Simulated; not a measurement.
# Graphene/graphane periodic stack (74 atoms) under strain, part 2 of 3

How stiff is graphene/graphane periodic stack (74 atoms)?

Kohn-Sham DFT, PBEsol, PAW (set soft_2), plane waves.

So far. Step 2 (Single point at the start): The r.m.s. force at the start is 0.48 eV/Å. Step 3 (Cell and atoms relaxed): The relaxation converged after 9 steps, with a largest force component of 0.0034 eV/Å.

## 4. Single point at the relaxed geometry

One more single point at the end of the walk gives the fuller output and checks the residual forces.

Input file input.yaml:

```yaml
crystal:
  lattice:
    - [8.81834, 0.0, 0.00296]
    - [-4.40917, 7.63692, -0.00202]
    - [0.00279, -0.00059, 8.73282]
  atoms:
    - { symbol: C, position: [0.2564, 0.89739, 0.99945] }
    - { symbol: C, position: [0.20512, 0.7179, 0.99932] }
    - { symbol: C, position: [0.33333, 0.66662, 0.99906] }
    - { symbol: C, position: [0.28204, 0.48713, 0.99893] }
    - { symbol: C, position: [0.56409, 0.97431, 0.99916] }
    - { symbol: C, position: [0.51281, 0.79482, 0.99899] }
    [... 62 atom lines left out ...]
    - { symbol: H, position: [0.93391, 0.08724, 0.65266] }
    - { symbol: H, position: [0.93395, 0.9205, 0.34551] }
    - { symbol: C, position: [0.934, 0.58725, 0.52498] }
    - { symbol: C, position: [0.93401, 0.42056, 0.4732] }
    - { symbol: H, position: [0.93403, 0.58734, 0.65263] }
    - { symbol: H, position: [0.93409, 0.42051, 0.34555] }
kpoints:
  mp_grid: { grid: [3, 3, 2] }
hamiltonian:
  xc: pbesol
scf:
  occupations: { method: fermi_dirac, width: 0.05 }
output:
  forces: true
  stress: true
  populations: true
  dos:
    method: { smearing: { sigma: 0.08 } }
    de: 0.1
    projected:
      site_lists:
        C: [C]
        H: [H]
        layer_1: [0, 1, 2, 3, 4, 5, 6, 7, 8, 9, 10, 11, 12, 13, 14, 15, 16, 17, 18, 19, 20, 21, 22, 23, 24, 25]
        layer_2: [26, 27, 28, 29, 30, 31, 32, 33, 34, 35, 36, 37, 38, 39, 40, 41, 42, 43, 44, 45, 46, 47, 48, 49, 50, 51, 52, 53, 54, 55, 56, 57, 58, 59, 60, 61, 62, 63, 64, 65, 66, 67, 68, 69, 70, 71, 72, 73]
  eigenvalues: true
  write_density: true
  write_potential: true
  volumetric_format: npy
```

The run is started by

```console
$ dft run input.yaml --threads 8 --pin off --max-ram 15872MiB --backend cpu --events-out ev --progress --plain --runs-dir out
```

Numbers of over 12 decimals in the logs are rounded to 6 here.

What it wrote:

```text
[...]
Crystal: 74 atoms, lattice volume = 588.111 Å³
Basis set: ecut = 420 eV, 11495 PW (Γ), exchange–correlation on 120×120×120 points (8 copies of the dense FFT grid, shifted against one another)
Bands: 186, of which v1, the nominal top of the filled ones, is band 112 counted from 1 (111 counted from 0)
Symmetry: 1 space group operations
[...]
k-points: 10 of 18 (time reversal used)
[...]
SCF iter   1: F=—  HF=-12716.381408 eV  |F-HF|=—  |Δ(HF+E_count)|=         —  Δρ=5.61e-3  dr2=7.93e-1  ethr=1.77e-3  ⟨swp⟩=6.0  Hψ=8404  notcnv=0  defer=231
[...]
SCF iter  10: F=-12716.032759 eV  HF=-12716.032759 eV  |F-HF|=1.15e-8  |Δ(HF+E_count)|=   1.43e-7  Δρ=1.52e-6  dr2=8.54e-9  ethr=4.46e-11  ⟨swp⟩=24.5  Hψ=18384  notcnv=0
SCF 1 converged in 10 iterations: F = -12716.032759 eV  dr2 = 8.54e-9
[...]
SCF converged after 10 iterations
Free energy (F): -12716.032759 eV
[...]
Internal energy: -12716.001957 eV  (E = F + TS)
E sigma→0 (E₀):  -12716.017358 eV
Entropy (-TS):   -0.030802 eV (-0.416 meV/atom)
Fermi energy:    4.494756 eV
[...]
--- Forces (eV/Å), atoms counted from 1 ---
  atom   1  C      0.00129074    -0.00085080    -0.00019139
  atom   2  C     -0.00032085     0.00136398    -0.00013824
  atom   3  C     -0.00023279     0.00039297    -0.00026057
  atom   4  C      0.00383699    -0.00043652     0.00006343
  atom   5  C     -0.00027631     0.00162428    -0.00071483
  atom   6  C     -0.00374242     0.00089965     0.00054679
  atom   7  C     -0.00231735    -0.00137406    -0.00032182
  atom   8  C     -0.00197851     0.00062859     0.00055797
  atom   9  C     -0.00111517     0.00143239    -0.00048564
  atom  10  C     -0.00174411     0.00155991     0.00033897
  atom  11  C      0.00373050     0.00020121     0.00003381
  atom  12  C     -0.00249273    -0.00094209    -0.00021628
  atom  13  C      0.00043618     0.00080630    -0.00037623
  atom  14  C      0.00249277    -0.00218361     0.00054642
[...]
atom  73  H      0.00008169    -0.00003939    -0.00344191
  atom  74  H     -0.00001127    -0.00008906     0.00299704
  max |Σ_I F_I| component: 1.63e-5 eV/Å
--- Stress (GPa, compression-positive) ---
        0.005424      -0.000078       0.000822
       -0.000079       0.004440       0.000416
        0.000823       0.000416       0.005185
  P = ⅓ Tr σ = 0.0050 GPa (0.050 kbar)
--- Band table (eV; the first three rows and the last of 10) ---
[...]
--- Löwdin populations: 74 sites ---
  site symbol       q [e]
     0      C      3.9637
     1      C      3.9640
     2      C      3.9639
[...]
73      H      0.8586
  spilling = 0.007650 (of n_electrons = 224.000000)
```

Run time: 42 s. Hardware: 8 threads of Arm Neoverse V1, shared host; peak memory 4.1 GiB.

The run gave:

```
free energy                             : -12716.0328 eV
free energy per atom                    : -171.8383 eV/atom
SCF cycles                              : 10
pressure                                : 0.005016 GPa
r.m.s. force component                  : 0.00187 eV/Å
longest force                           : 0.00575 eV/Å
Fermi energy                            : 4.495 eV
levels partly filled by over 2 per cent : 4
spilling of the projection              : 0.00765
```

Löwdin charges by element and coordination (they lack the spilled electrons, 0.023 e an atom on average):

| element | coordination | atoms | mean charge (e) | spread | least | most |
| --- | --- | --- | --- | --- | --- | --- |
| C | all | 50 | -0.0336 | 0.0726 | -0.109 | 0.0363 |
| C | 3 | 26 | 0.0361 | 1.0e-4 | 0.0359 | 0.0363 |
| C | 4 | 24 | -0.109 | 1.0e-4 | -0.109 | -0.109 |
| H | all | 24 | 0.141 | 1.0e-4 | 0.141 | 0.141 |

By region:

| region | atoms | mean length of the force (eV/Å) |
| --- | --- | --- |
| layer 1 | 26 | 0.003 |
| layer 2 | 48 | 0.003 |

States in the cell by windows of 1 eV, zero at the Fermi level; the larger projections on atomic orbitals stand beside the total:

```
from (eV)  to (eV)  total   C p  layer 2  layer 1  H s  C s
      -10       -9   14.3   9.1     10.1      4.1  1.7  3.4
       -9       -8   15.5   9.7      9.2      6.1  2.5  3.1
       -8       -7    9.5   8.6      1.0      8.3  0.0  0.7
       -7       -6   25.8  22.7     13.6     12.0  2.0  0.9
       -6       -5   20.6  18.3     11.4      9.1  1.1  1.1
       -5       -4   12.5  11.9      4.5      8.0  0.5  0.1
       -4       -3   26.0  21.4     18.9      7.0  4.1  0.5
       -3       -2   23.2  16.9     17.5      5.6  5.8  0.3
       -2       -1    5.8   5.7      3.1      2.7  0.0  0.1
       -1        0    2.1   2.1      1.7      0.3  0.0  0.0
        0        1    0.6   0.6      0.0      0.6  0.0  0.0
        1        2    5.6   5.4      0.0      5.4  0.0  0.0
        2        3    2.6   2.4      0.0      2.4  0.0  0.0
        3        4    5.4   3.9      0.9      3.7  0.7  0.1
        4        5    5.4   2.4      1.8      2.0  1.3  0.1
```

The curve was stored every 0.10 eV, coarse against its broadening of 0.08 eV, so these counts are rough.

Between -20 and -10 eV lie 69 more states.

The levels nearest the highest filled one (over half full), pooled over k-points and spins:

| level less the highest filled one (eV) | occupation |
| --- | --- |
| -0.455 | 2 |
| -0.454 | 2 |
| -0.454 | 2 |
| -0.454 | 2 |
| -1.0e-4 | 1.04 |
| 0 | 1.03 |
| 0.007 | 0.965 |
| 0.0072 | 0.964 |
| 1.25 | 0 |
| 1.25 | 0 |
| 1.25 | 0 |
| 1.26 | 0 |

Planar average of the electrostatic potential energy along the normal, with the Fermi level as zero, after a running mean with a triangular window 4 Å wide at its base:

```csv
height (Å),potential energy (eV)
0.0,-9.42
0.3,-8.74
0.4,-8.00
0.7,-6.09
1.0,-4.00
1.2,-2.96
1.5,-0.98
1.7,0.68
1.9,1.25
2.2,1.66
2.5,1.01
2.8,-0.41
2.9,-1.27
3.2,-3.06
3.5,-4.79
3.6,-5.63
3.9,-7.11
4.2,-8.00
4.4,-8.11
4.7,-7.61
4.9,-6.34
5.1,-5.54
5.4,-3.84
5.7,-2.07
5.8,-1.18
6.1,0.45
6.4,1.50
6.7,1.57
6.8,1.20
7.1,-0.18
7.4,-2.05
7.6,-3.07
7.9,-5.16
8.2,-7.19
8.3,-8.09
8.6,-9.27
```

Electrostatic potential energy in the ca plane at fractional y = 0.103, with atoms of C and H within 0.2 Å of it. With pseudopotentials it is smooth inside the atoms' cores, unlike the true potential.

Ten even steps from '0' (-49 eV) to '9' (9 eV), each cell a mean:
```
579999999984005559999986
268999999984005449999984
158999999997347889999973
479999999975689999999985
368999984630179999999984
028999973520179999999960
038999998863589999999960
479999999998899999999986
899999999999999999999998
899999999999999999999999
899999999999999999999998
689999999998568999999987
479999999984015569999985
679999999984005449999987
889999999997347889999998
999999999975689999999999
999999974630179999999999
889999973520179999999998
268999998863589999999984
038999999998899999999960
048999999999999999999972
679999999999999999999986
689999999999999999999987
579999999998568999999986
```
Columns run along c (8.7 Å; values clipped at the 3rd and 97th percentile), rows up along a (8.8 Å). Atoms in or near the plane, at fractional coordinates: C at (0.00, 0.18), C at (0.00, 0.74), C at (0.47, 0.27), H at (0.35, 0.27), C at (0.52, 0.43), H at (0.65, 0.43), C at (0.47, 0.77), H at (0.35, 0.77), C at (0.53, 0.93), H at (0.65, 0.93).

Valence density in the ca plane at fractional y = 0.103, with atoms of C and H within 0.2 Å of it. It is the smooth field of the valence electrons, not physical close to the nuclei.

Ten even steps from '_' (0.0 e/Å³) to '@' (1.9 e/Å³), each cell a mean:
```
@@++..______________::**@@%%##**--________..--##
@@++::______________::**@@@@%%##==..______..--%%
%%++..____________..::**%%**==--..________..--##
%%++..__________..::==####==..____________..--##
@@++::________::++**%%@@%%--..____________..--%%
@@**::________::**##%%@@%%--..____________..==%%
@@**::________..::--==****--..____________..==%%
**==..____________....::::..________________::++
::..____________________..__________________..::
....__________________________________________..
::..__________________..::..________________..::
**--..______________..--++==--::..__________::++
@@++::______________::++@@%%##**--________..--%%
%%==..______________::**@@@@%%##==..________::**
--::______________..::**%%**==--..__________..::
..______________..::==####==..________________..
..____________::++**%%@@%%--..________________..
--::__________::**##%%@@%%--..______________..::
##==..________..::--==****--..______________--**
@@**::____________....::::..______________..==%%
@@++::__________________..________________..--##
**==..______________________________________::++
++--..________________..::..________________::==
**==..______________..--++==--::..__________::++
```
Columns run along c (8.7 Å), rows up along a (8.8 Å). Atoms in or near the plane, at fractional coordinates: C at (0.00, 0.18), C at (0.00, 0.74), C at (0.47, 0.27), H at (0.35, 0.27), C at (0.52, 0.43), H at (0.65, 0.43), C at (0.47, 0.77), H at (0.35, 0.77), C at (0.53, 0.93), H at (0.65, 0.93).

No gap is quoted, since levels at the Fermi energy are partly filled. Mean Löwdin charges: C -0.03, H +0.14 e (they miss 0.77 % of the electrons, so they add up to more than the cell's charge). Charges this small depend on the projection, at times even in sign. Within 0.4 eV of the Fermi level the largest share is C p (100 % of the projected weight).

## 5. Volume -3 %

The relaxed cell is scaled evenly and the atoms are relaxed again; the stress at the end gives one point of P(V).

input.yaml, the sections that differ from step 4:

```yaml
crystal:
  lattice:
    - [8.72926, 0.0, 0.00293]
    - [-4.36463, 7.55977, -0.002]
    - [0.00276, -0.00058, 8.6446]
  atoms:
    [... the 74 atom lines of step 4 ...]
output:
  forces: true
  eigenvalues: true
  stress: true
relax:
  f_tol: 0.05
  max_steps: 70
# kpoints, hamiltonian, scf: as in step 4
```

What it wrote:

```text
Warning: output.stress: scf.convergence.dr2_threshold = 1e-7 eV (the SCF's general default) is looser than the 7.4e-9 eV advised for a printed stress (1e-10 eV for each atom of the cell: 74). What an SCF threshold leaves in a stress goes as its square root, and in the free energy as the threshold itself, and one threshold admits the most on a small cell: [...]
[...]
Crystal: 74 atoms, lattice volume = 570.467 Å³
Basis set: ecut = 420 eV, 11211 PW (Γ), exchange–correlation on 120×120×120 points (8 copies of the dense FFT grid, shifted against one another)
Bands: 186, of which v1, the nominal top of the filled ones, is band 112 counted from 1 (111 counted from 0)
Symmetry: 1 space group operations
[...]
k-points: 10 of 18 (time reversal used)
[...]
SCF iter   1: F=—  HF=-12716.050667 eV  |F-HF|=—  |Δ(HF+E_count)|=         —  Δρ=5.96e-3  dr2=8.66e-1  ethr=1.77e-3  ⟨swp⟩=6.0  Hψ=8380  notcnv=0  defer=260
[...]
SCF iter   6: F=—  HF=-12715.663156 eV  |F-HF|=—  |Δ(HF+E_count)|=   9.00e-4  Δρ=7.54e-5  dr2=1.13e-4  ethr=1.11e-6  ⟨swp⟩=2.0  Hψ=2069  notcnv=0  defer=662
SCF iter   7: F=-12715.663091 eV  HF=-12715.663141 eV  |F-HF|=4.96e-5  |Δ(HF+E_count)|=   1.47e-5  Δρ=4.12e-5  dr2=5.37e-5  ethr=2.79e-8  ⟨swp⟩=19.6  Hψ=15055  notcnv=0
SCF 1 converged in 7 iterations: F = -12715.663091 eV  dr2 = 5.37e-5
[...]
relax step   1: F+E_penalty+E_count = -12715.66309139 eV  Δ(F+E_penalty+E_count) = +0.000e0 eV  max|allowed force component| = 3.610e-1 eV/Å  Δτ_max = 0.0000 Å  (7 SCF iters, dr2 threshold 6.25e-5 eV, accepted)
[...]
relax step   2: F+E_penalty+E_count = -12715.72096907 eV  Δ(F+E_penalty+E_count) = -5.788e-2 eV  max|allowed force component| = 1.205e-1 eV/Å  Δτ_max = 0.0123 Å  (5 SCF iters, dr2 threshold 8.15e-6 eV, accepted)
[...]
relax step   3: F+E_penalty+E_count = -12715.72533750 eV  Δ(F+E_penalty+E_count) = -4.368e-3 eV  max|allowed force component| = 1.773e-2 eV/Å  Δτ_max = 0.0031 Å  (6 SCF iters, accepted)
SCF converged after 6 iterations
Free energy (F): -12715.725338 eV
[...]
Internal energy: -12715.694532 eV  (E = F + TS)
E sigma→0 (E₀):  -12715.709935 eV
Entropy (-TS):   -0.030806 eV (-0.416 meV/atom)
Fermi energy:    4.801947 eV
[...]
Σ components = -12715.725338   (vs F -12715.725338, Δ=0.00e0)
--- Forces (eV/Å), atoms counted from 1 ---
  atom   1  C      0.00006176    -0.00018758     0.00021984
  atom   2  C     -0.00000510     0.00012347     0.00022121
  atom   3  C      0.00011292    -0.00002656    -0.00010916
  atom   4  C     -0.00005886    -0.00001739    -0.00012714
[...]
atom  74  H      0.00002602     0.00003717     0.00380985
  max |Σ_I F_I| component: 3.44e-4 eV/Å
--- Stress (GPa, compression-positive) ---
        8.598464       0.000073       0.002826
        0.000073       8.597597      -0.000596
        0.002827      -0.000596       0.080245
  P = ⅓ Tr σ = 5.7588 GPa (57.588 kbar)
--- Band table (eV; the first three rows and the last of 10) ---
[...]
--- Relaxed structure (3 steps of the walk, 3 accepted, 0 SCFs on fresh bases) ---
  F+E_penalty+E_count = -12715.72533750 eV   max|allowed force component| = 1.773e-2 eV/Å
  atoms:
    - { symbol: C, position: [0.256404, 0.897395, 0.999614] }
    - { symbol: C, position: [0.205123, 0.717906, 0.999415] }
    - { symbol: C, position: [0.333331, 0.666624, 0.999005] }
    - { symbol: C, position: [0.282046, 0.487132, 0.998810] }
[...]
- { symbol: H, position: [0.934086, 0.420501, 0.343822] }
```

The job ended after 78 s (8 threads; peak memory 4.1 GiB; 10 min of CPU time).

The program notes that the SCF threshold is loose for the stress.

The relaxation converged after 3 steps, 0.0622 eV below its start, with a largest force component of 0.018 eV/Å.

Volume -3 %: the energy stands 0.307 eV above that of the reference, at a pressure of 5.76 GPa.

## 6. Volume +3 %

The relaxed cell is scaled to another volume.

Input and log are left out; they have the form of those shown for this kind of step.

Elapsed: 84 s, on 8 threads of Arm Neoverse V1, shared host; peak memory 4.3 GiB.

The relaxation converged after 3 steps, 0.0585 eV below its start, with a largest force component of 0.015 eV/Å.

Volume +3 %: the energy stands 0.279 eV above that of the reference, at a pressure of -5.00 GPa.

## 7. Volume -6 %

The relaxed cell is scaled to another volume.

Input and log are left out; they have the form of those shown for this kind of step.

The job ended after 98 s (8 threads of Arm Neoverse V1, shared host; peak memory 4 GiB).

The relaxation converged after 4 steps, 0.263 eV below its start, with a largest force component of 0.033 eV/Å.

Volume -6 %: the energy stands 1.30 eV above that of the reference, at a pressure of 12.4 GPa.

## 8. Volume +6 %

The relaxed cell is scaled to another volume.

Input and log are left out; they have the form of those shown for this kind of step.

Run time: 1.8 min. Hardware: 8 threads of Arm Neoverse V1, shared host; peak memory 4.4 GiB.

The relaxation converged after 4 steps, 0.223 eV below its start, with a largest force component of 0.027 eV/Å.

Volume +6 %: the energy stands 1.08 eV above that of the reference, at a pressure of -9.36 GPa.

## 9. Volume -10 %

The relaxed cell is scaled to another volume.

Input and log are left out; they have the form of those shown for this kind of step.

Elapsed: 1.7 min, on 8 threads of Arm Neoverse V1, shared host; peak memory 3.8 GiB.

The relaxation converged after 4 steps, 0.787 eV below its start, with a largest force component of 0.050 eV/Å.

Volume -10 %: the energy stands 3.84 eV above that of the reference, at a pressure of 22.6 GPa.

## 10. Stretched by 1 % along x

The relaxed cell is strained along x alone, which gives the stiffness along x and its coupling to y and z.

input.yaml, the sections that differ from step 5:

```yaml
crystal:
  lattice:
    - [8.90652, 0.0, 0.00296]
    - [-4.45326, 7.63692, -0.00202]
    - [0.00282, -0.00059, 8.73282]
  atoms:
    [... the 74 atom lines of step 4 ...]
# kpoints, hamiltonian, scf, output, relax: as in step 5
```

What it wrote:

```text
[...]
Crystal: 74 atoms, lattice volume = 593.992 Å³
Basis set: ecut = 420 eV, 11599 PW (Γ), exchange–correlation on 120×120×120 points (8 copies of the dense FFT grid, shifted against one another)
Bands: 186, of which v1, the nominal top of the filled ones, is band 112 counted from 1 (111 counted from 0)
Symmetry: 1 space group operations
[...]
k-points: 10 of 18 (time reversal used)
[...]
SCF iter   1: F=—  HF=-12716.263535 eV  |F-HF|=—  |Δ(HF+E_count)|=         —  Δρ=5.58e-3  dr2=7.96e-1  ethr=1.77e-3  ⟨swp⟩=6.0  Hψ=8418  notcnv=0  defer=236
[...]
SCF iter   7: F=-12715.913540 eV  HF=-12715.913571 eV  |F-HF|=3.10e-5  |Δ(HF+E_count)|=   1.74e-5  Δρ=3.20e-5  dr2=3.49e-5  ethr=2.79e-8  ⟨swp⟩=19.6  Hψ=14248  notcnv=0
SCF 1 converged in 7 iterations: F = -12715.913540 eV  dr2 = 3.49e-5
[...]
relax step   1: F+E_penalty+E_count = -12715.91354023 eV  Δ(F+E_penalty+E_count) = +0.000e0 eV  max|allowed force component| = 4.068e-2 eV/Å  Δτ_max = 0.0000 Å  (7 SCF iters, dr2 threshold 6.25e-5 eV, accepted)
[...]
SCF iter   4: F=-12715.913556 eV  HF=-12715.913556 eV  |F-HF|=2.23e-9  |Δ(HF+E_count)|=   7.67e-7  Δρ=1.41e-6  dr2=9.04e-9  ethr=4.46e-11  ⟨swp⟩=6.9  Hψ=8925  notcnv=0
SCF 2 converged in 4 iterations: F = -12715.913556 eV  dr2 = 9.04e-9
relax step   2: F+E_penalty+E_count = -12715.91355582 eV  Δ(F+E_penalty+E_count) = -1.559e-5 eV  max|allowed force component| = 4.071e-2 eV/Å  Δτ_max = 0.0000 Å  (4 SCF iters, accepted)
SCF converged after 4 iterations
Free energy (F): -12715.913556 eV
[...]
Internal energy: -12715.890225 eV  (E = F + TS)
E sigma→0 (E₀):  -12715.901891 eV
Entropy (-TS):   -0.023330 eV (-0.315 meV/atom)
Fermi energy:    4.385352 eV
[...]
--- Forces (eV/Å), atoms counted from 1 ---
  atom   1  C     -0.00818678     0.01465827    -0.00059923
  atom   2  C      0.00899338    -0.01405260    -0.00062467
  atom   3  C     -0.00954253     0.01581456    -0.00036794
  atom   4  C      0.01312691    -0.01588580     0.00019880
  atom   5  C     -0.00962487     0.01693562    -0.00053832
  atom   6  C      0.00575270    -0.01455776     0.00113037
  atom   7  C     -0.01160367     0.01403170    -0.00043654
  atom   8  C      0.00761129    -0.01474447     0.00000590
  atom   9  C     -0.01050424     0.01680757    -0.00013672
  atom  10  C      0.00794197    -0.01399559     0.00035499
  atom  11  C     -0.00585959     0.01551539     0.00079394
  atom  12  C      0.00704090    -0.01628751     0.00009776
  atom  13  C     -0.00890775     0.01608824    -0.00019043
  atom  14  C      0.01166814    -0.01738143     0.00080840
[...]
atom  73  H     -0.00662309    -0.00008485    -0.01139329
  atom  74  H      0.00660023    -0.00001009     0.01120365
  max |Σ_I F_I| component: 2.49e-5 eV/Å
--- Stress (GPa, compression-positive) ---
       -6.557284       0.003744      -0.114569
        0.003743      -1.241935       0.000350
       -0.114567       0.000350      -0.108076
  P = ⅓ Tr σ = -2.6358 GPa (-26.358 kbar)
--- Band table (eV; the first three rows and the last of 10) ---
[...]
--- Relaxed structure (2 steps of the walk, 2 accepted, 0 SCFs on fresh bases) ---
  F+E_penalty+E_count = -12715.91355582 eV   max|allowed force component| = 4.071e-2 eV/Å
  atoms:
    - { symbol: C, position: [0.2564, 0.897390, 0.99945] }
    - { symbol: C, position: [0.205120, 0.7179, 0.99932] }
    - { symbol: C, position: [0.33333, 0.66662, 0.999060] }
    - { symbol: C, position: [0.28204, 0.487130, 0.998930] }
[...]
- { symbol: H, position: [0.934090, 0.42051, 0.34555] }
```

Wall time 58 s (8 threads); peak memory 4.2 GiB; 7.5 min of CPU time.

The relaxation converged after 2 steps, 1.6e-5 eV below its start, with a largest force component of 0.041 eV/Å.

Stretched by 1 % along x: the energy stands 0.119 eV above that of the reference, at a pressure of -2.64 GPa.

[end of part 2 of 3]

[Logs are printed without paths, hosts, clocks, repeated set-up lines and the standing remarks that a program may print on its own settings, such as how far it seeks lower states.]

[Hosts, paths, dates, database ids (printed as entryN), source tags and the programs' standing remarks are cut or masked in the printed files.]
